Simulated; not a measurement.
# Te on Au(100): change of the work function

Wanted: Δφ(θ) for Te/Au(100), starting from the hollow site.

Method: plane-wave DFT, PBE, built-in PAW, in the first sound run; inputs show where later runs differ.

### Step 1. The starting structure

The cell holds 4 atoms: 4 Au. Its edges and angles: a = 2.885 Å, b = 2.885 Å, c = 24.120 Å, α = 90.0°, β = 90.0°, γ = 90.0°. Vacuum lies along c.

As a file:

```cif
data_structure
_symmetry_space_group_name_H-M 'P 1'
_symmetry_Int_Tables_number 1
_cell_length_a 2.8850
_cell_length_b 2.8850
_cell_length_c 24.1200
_cell_angle_alpha 90.000
_cell_angle_beta 90.000
_cell_angle_gamma 90.000
_cell_volume 200.76
loop_
_atom_site_label
_atom_site_type_symbol
_atom_site_fract_x
_atom_site_fract_y
_atom_site_fract_z
_atom_site_occupancy
Au1 Au 0.50000 0.50000 0.37313 1
Au2 Au 0.00000 0.00000 0.45771 1
Au3 Au 0.50000 0.50000 0.54229 1
Au4 Au 0.00000 0.00000 0.62687 1
```

### Step 2. The clean slab

The bare slab comes first, as the zero from which every change is counted. The two lowest layers are held at bulk places and the upper ones relax. The dipole correction removes the false field that a one-sided slab makes across the periodic vacuum, so each face gets a flat vacuum level of its own.

Contents of input.yaml:

```yaml
crystal:
  lattice:
    - [2.8849956672, 0.0, 0.0]
    - [0.0, 2.8849956672, 0.0]
    - [0.0, 0.0, 24.12]
  atoms:
    - { symbol: Au, position: [0.5, 0.5, 0.3731343284] }
    - { symbol: Au, position: [0.0, 0.0, 0.4577114428] }
    - { symbol: Au, position: [0.5, 0.5, 0.5422885572] }
    - { symbol: Au, position: [0.0, 0.0, 0.6268656716] }
kpoints:
  mp_grid: { grid: [10, 10, 1] }
hamiltonian:
  xc: pbe
scf:
  occupations: { method: fermi_dirac, width: 0.1 }
  convergence: { dr2_threshold: 1.0e-08 }
efield:
  axis: 3
  dipole_correction: true
  ramp_position: 0.97
  ramp_width: 0.06
relax:
  f_tol: 0.02
  max_steps: 60
  constraints: [{ sites: [0, 1] }]
output:
  write_potential: true
  write_density: true
  volumetric_format: npy
```

Started as:

```console
$ dft run input.yaml --threads 4 --pin off --max-ram 12288MiB --backend cpu --events-out ev --progress --plain --runs-dir out
```

Numbers of over 12 decimals in the logs are rounded to 6 here.

What it wrote:

```text
Engine: dft, aarch64-unknown-linux-gnu
Pseudopotentials: kind: paw
Pseudopotential: Au, paw, valence charge 19, recommended cutoff 420 eV (normal), Au.paw
Functional definition: PBE
  parameter kappa = 0.804
  parameter beta = 0.066725
  exchange = pbe_x(kappa = kappa, mu = beta*pi^2/3)
  correlation = pbe_c(beta = beta)
Crystal: 4 atoms, lattice volume = 200.756 Å³
Basis set: ecut = 420 eV, 3901 PW (Γ), exchange–correlation on 40×40×324 points (8 copies of the dense FFT grid, shifted against one another)
Bands: 46, of which v1, the nominal top of the filled ones, is band 38 counted from 1 (37 counted from 0)
Symmetry: 8 space group operations
k-points: 21 of 100
Non-local potential: Au, projectors of the file, l = 0: 3, l = 1: 2, l = 2: 2, l = 3: 1
PAW form: soft (Blöchl's): semilocal exchange-correlation on the pseudo side does not see the compensation charge
PAW one-centre angular grid: Au, 590 points (default); XC on 64 Gauss nodes
Initial density: superposition of atomic densities (neutral atoms: chi_scale 0, normalization atom), corrected by the library's trained network
Initial wavefunctions: pseudopotential atomic-orbital guess
Functional: x = pbe(κ = 0.804, μ = 0.219515), c = pbe(β = 0.066725)
SCF iter   1: F=—  HF=-52596.391833 eV  |F-HF|=—  |Δ(HF+E_count)|=         —  Δρ=3.01e-3  dr2=2.11e-1  ethr=1.77e-3  p=0.000 e·Å  D=2.95e-13 V/Å  ΔV_dip=-0.00 eV  dr2_dipole=3.71e-8  V_vac-E_F(+/−)=4.70/4.70 eV  ⟨swp⟩=8.4  Hψ=4287  notcnv=0  defer=5
efield: sawtooth ramp at fractional position 0.9700 (set: `efield.ramp_position`, or a place that a band, a saddle search or an elastic batch's reference lends), width 0.0600; the density the first Hamiltonian is built on has a dipole p = 0.000 e·Å; the dipole correction subtracts the counter field D = 2.95e-13 V/Å, which shifts the + side's vacuum level by -0.00 eV against the − side's; the planar-averaged density in the ramp window peaks in size at 5.1e-6 e/Å³
preconditioner: auto → LDOS  [metal: Δε(μ)=0.207 eV  Ē_g=8.805 eV  σ=0.100 eV  W_gap=0.47  n_scr=44 (ndim 8)  ℏωp=17.4 eV  f_vac=0.605  D(μ)=1.37/eV (n_scr^D=8)  β→1.0]
SCF iter   2: F=—  HF=-52596.386546 eV  |F-HF|=—  |Δ(HF+E_count)|=   5.29e-3  Δρ=2.09e-3  dr2=3.57e-2  ethr=2.78e-4  p=-0.000 e·Å  D=-1.45e-5 V/Å  ΔV_dip=0.00 eV  dr2_dipole=5.88e-8  V_vac-E_F(+/−)=5.09/5.09 eV  ⟨swp⟩=2.2  Hψ=1577  notcnv=0  defer=32
SCF iter   3: F=—  HF=-52596.382408 eV  |F-HF|=—  |Δ(HF+E_count)|=   4.14e-3  Δρ=5.81e-4  dr2=1.22e-3  ethr=4.69e-5  p=-0.000 e·Å  D=-6.77e-6 V/Å  ΔV_dip=0.00 eV  dr2_dipole=5.94e-9  V_vac-E_F(+/−)=5.01/5.01 eV  ⟨swp⟩=2.0  Hψ=1391  notcnv=0  defer=32
SCF iter   4: F=—  HF=-52596.382339 eV  |F-HF|=—  |Δ(HF+E_count)|=   6.92e-5  Δρ=1.90e-4  dr2=1.25e-4  ethr=1.61e-6  p=-0.000 e·Å  D=-3.69e-6 V/Å  ΔV_dip=0.00 eV  dr2_dipole=1.11e-9  V_vac-E_F(+/−)=5.03/5.03 eV  ⟨swp⟩=3.0  Hψ=1942  notcnv=0  defer=32
SCF iter   5: F=—  HF=-52596.382329 eV  |F-HF|=—  |Δ(HF+E_count)|=   9.88e-6  Δρ=4.07e-5  dr2=4.53e-6  ethr=1.65e-7  p=-0.000 e·Å  D=-1.01e-6 V/Å  ΔV_dip=0.00 eV  dr2_dipole=3.23e-10  V_vac-E_F(+/−)=5.03/5.03 eV  ⟨swp⟩=2.1  Hψ=1444  notcnv=0  defer=32
SCF iter   6: F=—  HF=-52596.382319 eV  |F-HF|=—  |Δ(HF+E_count)|=   1.03e-5  Δρ=1.72e-5  dr2=8.50e-7  ethr=5.96e-9  p=-0.000 e·Å  D=-2.74e-7 V/Å  ΔV_dip=0.00 eV  dr2_dipole=7.27e-11  V_vac-E_F(+/−)=5.04/5.04 eV  ⟨swp⟩=3.2  Hψ=1970  notcnv=0  defer=30
SCF iter   7: F=—  HF=-52596.382319 eV  |F-HF|=—  |Δ(HF+E_count)|=   1.41e-7  Δρ=4.93e-6  dr2=3.68e-8  ethr=1.12e-9  p=-0.000 e·Å  D=-7.11e-9 V/Å  ΔV_dip=0.00 eV  dr2_dipole=9.13e-12  V_vac-E_F(+/−)=5.04/5.04 eV  ⟨swp⟩=2.0  Hψ=1396  notcnv=0  defer=30
SCF iter   8: F=-52596.382319 eV  HF=-52596.382319 eV  |F-HF|=1.82e-8  |Δ(HF+E_count)|=   6.31e-8  Δρ=1.29e-6  dr2=4.11e-9  ethr=1.32e-11  p=0.000 e·Å  D=6.15e-8 V/Å  ΔV_dip=-0.00 eV  dr2_dipole=1.74e-13  V_vac-E_F(+/−)=5.04/5.04 eV  ⟨swp⟩=10.1  Hψ=6765  notcnv=0
SCF 1 converged in 8 iterations: F = -52596.382319 eV  dr2 = 4.11e-9
  greatest PAW one-centre occupation: 1.000 electrons in one spin orbital (limit 2), on the Au atom at site 2 (counted from 0), in its partial waves of l = 0
relax step   1: F+E_penalty+E_count = -52596.38231929 eV  Δ(F+E_penalty+E_count) = +0.000e0 eV  max|allowed force component| = 3.398e-1 eV/Å  Δτ_max = 0.0000 Å  (8 SCF iters, accepted)
Initial density: handed on by an earlier stage of this run
Initial wavefunctions: those handed on with the density
iter 1 solved again at ethr=8.47e-5 eV; its pass at ethr=3.10e-3 eV (dr2=6.44e-2 eV) is discarded
SCF iter   1: F=—  HF=-52596.435965 eV  |F-HF|=—  |Δ(HF+E_count)|=         —  Δρ=5.45e-3  dr2=6.17e-2  ethr=8.47e-5  p=0.000 e·Å  D=2.48e-6 V/Å  ΔV_dip=-0.00 eV  dr2_dipole=3.62e-4  V_vac-E_F(+/−)=5.06/5.06 eV  ⟨swp⟩=1.9  Hψ=4163  notcnv=0  defer=29
efield: sawtooth ramp at fractional position 0.9700 (set: `efield.ramp_position`, or a place that a band, a saddle search or an elastic batch's reference lends), width 0.0600; the density the first Hamiltonian is built on has a dipole p = 0.000 e·Å; the dipole correction subtracts the counter field D = 2.48e-6 V/Å, which shifts the + side's vacuum level by -0.00 eV against the − side's; the planar-averaged density in the ramp window peaks in size at 7.0e-6 e/Å³
preconditioner: auto → LDOS  [metal: Δε(μ)=0.121 eV  Ē_g=8.793 eV  σ=0.100 eV  W_gap=0.29  n_scr=44 (ndim 8)  ℏωp=17.4 eV  f_vac=0.598  D(μ)=1.50/eV (n_scr^D=8)  β→1.0]
SCF iter   2: F=—  HF=-52596.437868 eV  |F-HF|=—  |Δ(HF+E_count)|=   1.90e-3  Δρ=3.97e-3  dr2=8.39e-2  ethr=8.12e-5  p=0.005 e·Å  D=4.64e-3 V/Å  ΔV_dip=-0.11 eV  dr2_dipole=1.00e-2  V_vac-E_F(+/−)=4.93/5.04 eV  ⟨swp⟩=2.1  Hψ=1696  notcnv=0  defer=29
SCF iter   3: F=—  HF=-52596.420283 eV  |F-HF|=—  |Δ(HF+E_count)|=   1.76e-2  Δρ=7.29e-4  dr2=2.04e-3  ethr=8.12e-5  p=-0.001 e·Å  D=-8.39e-4 V/Å  ΔV_dip=0.02 eV  dr2_dipole=3.80e-4  V_vac-E_F(+/−)=5.07/5.05 eV  ⟨swp⟩=2.0  Hψ=1587  notcnv=0  defer=29
SCF iter   4: F=—  HF=-52596.420175 eV  |F-HF|=—  |Δ(HF+E_count)|=   1.08e-4  Δρ=3.54e-4  dr2=5.55e-4  ethr=2.68e-6  p=-0.001 e·Å  D=-9.16e-4 V/Å  ΔV_dip=0.02 eV  dr2_dipole=7.86e-5  V_vac-E_F(+/−)=5.07/5.05 eV  ⟨swp⟩=2.4  Hψ=1633  notcnv=0  defer=29
SCF iter   5: F=—  HF=-52596.420064 eV  |F-HF|=—  |Δ(HF+E_count)|=   1.11e-4  Δρ=5.56e-5  dr2=1.68e-5  ethr=7.30e-7  p=-0.002 e·Å  D=-1.71e-3 V/Å  ΔV_dip=0.04 eV  dr2_dipole=2.58e-6  V_vac-E_F(+/−)=5.09/5.05 eV  ⟨swp⟩=2.0  Hψ=1445  notcnv=0  defer=29
SCF iter   6: F=—  HF=-52596.420032 eV  |F-HF|=—  |Δ(HF+E_count)|=   3.12e-5  Δρ=2.10e-5  dr2=1.29e-6  ethr=2.22e-8  p=-0.002 e·Å  D=-1.76e-3 V/Å  ΔV_dip=0.04 eV  dr2_dipole=3.39e-7  V_vac-E_F(+/−)=5.09/5.05 eV  ⟨swp⟩=3.1  Hψ=1714  notcnv=0  defer=29
SCF iter   7: F=—  HF=-52596.420033 eV  |F-HF|=—  |Δ(HF+E_count)|=   1.18e-6  Δρ=4.88e-6  dr2=3.69e-8  ethr=1.70e-9  p=-0.002 e·Å  D=-1.81e-3 V/Å  ΔV_dip=0.04 eV  dr2_dipole=2.46e-9  V_vac-E_F(+/−)=5.09/5.05 eV  ⟨swp⟩=2.0  Hψ=1400  notcnv=0  defer=32
SCF iter   8: F=-52596.420034 eV  HF=-52596.420034 eV  |F-HF|=9.87e-9  |Δ(HF+E_count)|=   8.70e-8  Δρ=1.41e-6  dr2=3.66e-9  ethr=1.32e-11  p=-0.002 e·Å  D=-1.82e-3 V/Å  ΔV_dip=0.04 eV  dr2_dipole=6.98e-11  V_vac-E_F(+/−)=5.09/5.05 eV  ⟨swp⟩=10.4  Hψ=6848  notcnv=0
SCF 2 converged in 8 iterations: F = -52596.420034 eV  dr2 = 3.66e-9
relax step   2: F+E_penalty+E_count = -52596.42003359 eV  Δ(F+E_penalty+E_count) = -3.771e-2 eV  max|allowed force component| = 3.102e-2 eV/Å  Δτ_max = 0.1954 Å  (8 SCF iters, accepted)
SCF iter   1: F=—  HF=-52596.420140 eV  |F-HF|=—  |Δ(HF+E_count)|=         —  Δρ=1.43e-4  dr2=6.86e-5  ethr=5.75e-7  p=-0.002 e·Å  D=-1.82e-3 V/Å  ΔV_dip=0.04 eV  dr2_dipole=9.22e-6  V_vac-E_F(+/−)=5.09/5.05 eV  ⟨swp⟩=3.0  Hψ=2210  notcnv=0  defer=30
efield: sawtooth ramp at fractional position 0.9700 (set: `efield.ramp_position`, or a place that a band, a saddle search or an elastic batch's reference lends), width 0.0600; the density the first Hamiltonian is built on has a dipole p = -0.002 e·Å; the dipole correction subtracts the counter field D = -1.82e-3 V/Å, which shifts the + side's vacuum level by +0.04 eV against the − side's; the planar-averaged density in the ramp window peaks in size at 6.2e-6 e/Å³
preconditioner: auto → LDOS  [metal: Δε(μ)=0.120 eV  Ē_g=8.793 eV  σ=0.100 eV  W_gap=0.29  n_scr=44 (ndim 8)  ℏωp=17.4 eV  f_vac=0.598  D(μ)=1.50/eV (n_scr^D=8)  β→1.0]
SCF iter   2: F=—  HF=-52596.420123 eV  |F-HF|=—  |Δ(HF+E_count)|=   1.72e-5  Δρ=9.97e-5  dr2=4.65e-5  ethr=9.03e-8  p=-0.002 e·Å  D=-1.98e-3 V/Å  ΔV_dip=0.05 eV  dr2_dipole=4.55e-6  V_vac-E_F(+/−)=5.09/5.05 eV  ⟨swp⟩=2.1  Hψ=1776  notcnv=0  defer=30
SCF iter   3: F=—  HF=-52596.420117 eV  |F-HF|=—  |Δ(HF+E_count)|=   6.23e-6  Δρ=2.15e-5  dr2=9.19e-7  ethr=6.12e-8  p=-0.002 e·Å  D=-1.88e-3 V/Å  ΔV_dip=0.05 eV  dr2_dipole=2.64e-9  V_vac-E_F(+/−)=5.09/5.05 eV  ⟨swp⟩=2.0  Hψ=1396  notcnv=0  defer=30
SCF iter   4: F=—  HF=-52596.420109 eV  |F-HF|=—  |Δ(HF+E_count)|=   7.56e-6  Δρ=5.58e-6  dr2=6.64e-8  ethr=1.21e-9  p=-0.002 e·Å  D=-1.89e-3 V/Å  ΔV_dip=0.05 eV  dr2_dipole=4.02e-10  V_vac-E_F(+/−)=5.09/5.05 eV  ⟨swp⟩=3.0  Hψ=1851  notcnv=0  defer=30
SCF iter   5: F=-52596.420109 eV  HF=-52596.420109 eV  |F-HF|=7.28e-12  |Δ(HF+E_count)|=   1.31e-8  Δρ=1.37e-6  dr2=6.29e-9  ethr=1.32e-11  p=-0.002 e·Å  D=-1.88e-3 V/Å  ΔV_dip=0.05 eV  dr2_dipole=5.85e-10  V_vac-E_F(+/−)=5.09/5.05 eV  ⟨swp⟩=10.0  Hψ=6687  notcnv=0
SCF 3 converged in 5 iterations: F = -52596.420109 eV  dr2 = 6.29e-9
relax step   3: F+E_penalty+E_count = -52596.42010929 eV  Δ(F+E_penalty+E_count) = -7.570e-5 eV  max|allowed force component| = 4.180e-3 eV/Å  Δτ_max = 0.0054 Å  (5 SCF iters, accepted)
NSCF: frozen V_eff on 21 k-points
the band table was solved once a step of the walk had ended and its energy, with any forces and stress, was formed, with the checks that follow a solve (5338 applications of the Hamiltonian). They found nothing against the state; the energy, forces and stress were not computed again (output.eigenvalues in the input reference)
WARN: The output density's exchange-correlation potential varies sharply where the density is thin. Do not read a vacuum level from v_tot or v_xc, or from such a field of the output density. On a cell that repeats whose density bears no net charge and no dipole along the vacuum's axis use v_es (v_loc + v_h of the components); under efield.dipole_correction with no amplitude use v_es + v_field, which holds any externa [...]
SCF converged after 5 iterations
Free energy (F): -52596.420109 eV
Harris-Foulkes:  -52596.420109 eV  (|F-HF|=7.28e-12)
Internal energy: -52596.372692 eV  (E = F + TS)
E sigma→0 (E₀):  -52596.396400 eV
Entropy (-TS):   -0.047418 eV (-11.854 meV/atom)
Fermi energy:    3.627991 eV
Dipole field:    D = -0.001852 V/Å  (p = -0.002054 e·Å, saw-weighted, corrected)
Work function:   Φ+ = 5.0905 eV   Φ− = 5.0459 eV
Levels:          The Fermi level and band energies are counted from a zero that moves with the ramp; work functions are not
--- Per-component energies (eV) ---
  E_band       = -2092.574933
  E_kinetic    = 2416.931505
  E_local      = -116227.909953  (includes V_loc(G=0)·N_el)
  E_nonlocal   = 297.917602
  E_hartree    = 56982.722230
  E_xc         = -909.295827
  E_vxc        = -1097.002378  (∫ρ·V_xc dr)
  E_paw        = -38827.751313  (= ΣΔE_a)
  E_vpaw       = -1447.957865  (= ΣTr[D̂ρ^β])
  E_aug_tail   = 0.005771  (compensation charges beyond the density's cutoff)
  E_efield     = 0.000002  (sawtooth field / dipole correction)
  E_vefield    = 0.010616  (∫n·V_field dr)
  E_ewald      = 43671.007291
  E_smearing   = -0.047418  (= −TS)
  E_closure    = -0.000000  (closes the sum)
  Σ components = -52596.420109   (vs F -52596.420109, Δ=0.00e0)
--- Forces (eV/Å), atoms counted from 1 ---
  atom   1  Au    -0.00000000     0.00000000    -0.33440998
  atom   2  Au     0.00000000     0.00000000     0.33592109
  atom   3  Au    -0.00000000    -0.00000000    -0.00418005
  atom   4  Au     0.00000000     0.00000000     0.00270843
  max |Σ_I F_I| component: 3.95e-5 eV/Å
--- Band table (eV; the first three rows and the last of 21) ---
  k-point 0: bands = [... 34 lower, 1.2703, 1.6682, 1.7591, 1.8259, 1.8259, 3.0709, 4.8215, 8.4417, ... 4 higher]
  k-point 1: bands = [... 34 lower, 1.4471, 1.5201, 1.6488, 1.6665, 1.8696, 3.4763, 5.3920, 8.5893, ... 4 higher]
  k-point 2: bands = [... 34 lower, 1.2997, 1.3405, 1.6430, 1.8266, 2.0000, 4.3013, 6.6246, 8.9317, ... 4 higher]
  k-point 20: bands = [... 34 lower, 2.4603, 2.5465, 5.9560, 5.9560, 8.1511, 8.1511, 8.8238, 8.8336, ... 4 higher]
--- Relaxed structure (3 steps of the walk, 3 accepted, 0 SCFs on fresh bases) ---
  F+E_penalty+E_count = -52596.42010929 eV   max|allowed force component| = 4.180e-3 eV/Å
  atoms:
    - { symbol: Au, position: [0.5, 0.5, 0.373134] }
    - { symbol: Au, position: [0.0, 0.0, 0.457711] }
    - { symbol: Au, position: [0.5, 0.5, 0.546806] }
    - { symbol: Au, position: [1.2975456701632398e-17, 0, 0.634854] }
```

The job ended after 14 s (4 threads of Arm Neoverse V1, shared host; peak memory 0.54 GiB; 54 s of CPU time).

Relaxation path:

```
step  energy less that of the first step (eV)  largest force component (eV/Å)
   1                                   0.0000                          0.3398
   2                                  -0.0377                          0.0310
   3                                  -0.0378                          0.0042
```

Forces are held to the 8 operations that the run works with; a distortion that breaks them can't arise in this run.

The atoms that moved most (Å):

```
atom     dx     dy     dz  length
 Au4  0.000  0.000  0.193   0.193
 Au3  0.000  0.000  0.109   0.109
```

Final coordinates:

```cif
data_structure
_symmetry_space_group_name_H-M 'P 1'
_symmetry_Int_Tables_number 1
_cell_length_a 2.8850
_cell_length_b 2.8850
_cell_length_c 24.1200
_cell_angle_alpha 90.000
_cell_angle_beta 90.000
_cell_angle_gamma 90.000
_cell_volume 200.76
loop_
_atom_site_label
_atom_site_type_symbol
_atom_site_fract_x
_atom_site_fract_y
_atom_site_fract_z
_atom_site_occupancy
Au1 Au 0.50000 0.50000 0.37313 1
Au2 Au 0.00000 0.00000 0.45771 1
Au3 Au 0.50000 0.50000 0.54681 1
Au4 Au 0.00000 0.00000 0.63485 1
```

This step gave:

- energy at zero smearing: -52596.3964 eV
- work function, upper face: 5.091 eV
- work function, lower face: 5.046 eV
- dipole along the normal: -0.002054 e·Å
- step between the vacuum levels: 0.04467 eV

Running mean over 2.04 Å of the planar mean; the ramp of the sawtooth is left out. Electron's electrostatic potential energy less the Fermi level against z:

| z (Å) | electron's electrostatic potential energy less the Fermi level (eV) |
| --- | --- |
| 3.0 | 5.05 |
| 3.5 | 5.05 |
| 4.0 | 5.05 |
| 4.5 | 5.04 |
| 5.0 | 5.04 |
| 5.5 | 5.04 |
| 6.0 | 5.00 |
| 6.5 | 4.88 |
| 7.0 | 4.39 |
| 7.5 | 2.23 |
| 8.0 | -2.01 |
| 8.5 | -6.14 |
| 9.0 | -8.01 |
| 9.5 | -8.43 |
| 10.0 | -8.56 |
| 10.5 | -8.64 |
| 11.0 | -8.60 |
| 11.5 | -8.15 |
| 12.0 | -7.75 |
| 12.5 | -7.88 |
| 13.0 | -8.38 |
| 13.5 | -8.29 |
| 14.0 | -7.86 |
| 14.5 | -7.76 |
| 15.0 | -7.95 |
| 15.5 | -7.48 |
| 16.0 | -4.69 |
| 16.5 | -0.241 |
| 17.0 | 3.41 |
| 17.5 | 4.70 |
| 18.0 | 5.00 |
| 18.5 | 5.07 |
| 19.0 | 5.08 |
| 19.5 | 5.09 |
| 20.0 | 5.09 |
| 20.5 | 5.09 |
| 21.0 | 5.09 |

The relaxation took 3 steps and lowered the energy by 0.038 eV; the largest force on the free atoms ends at 0.0042 eV/Å.

The work function of the upper face is 5.09 eV.

(Part 1 of 5 ends here.)

[Logs are printed without paths, hosts, clocks, repeated set-up lines and the standing remarks that a program may print on its own settings, such as how far it seeks lower states.]

[Hosts, paths, dates, database ids (printed as entryN), source tags and the programs' standing remarks are cut or masked in the printed files.]

[Maps of the electrostatic potential energy from the program leave out the sawtooth potential of an applied field or a dipole correction, so their vacuum need not be flat; planar profiles and work functions include it.]
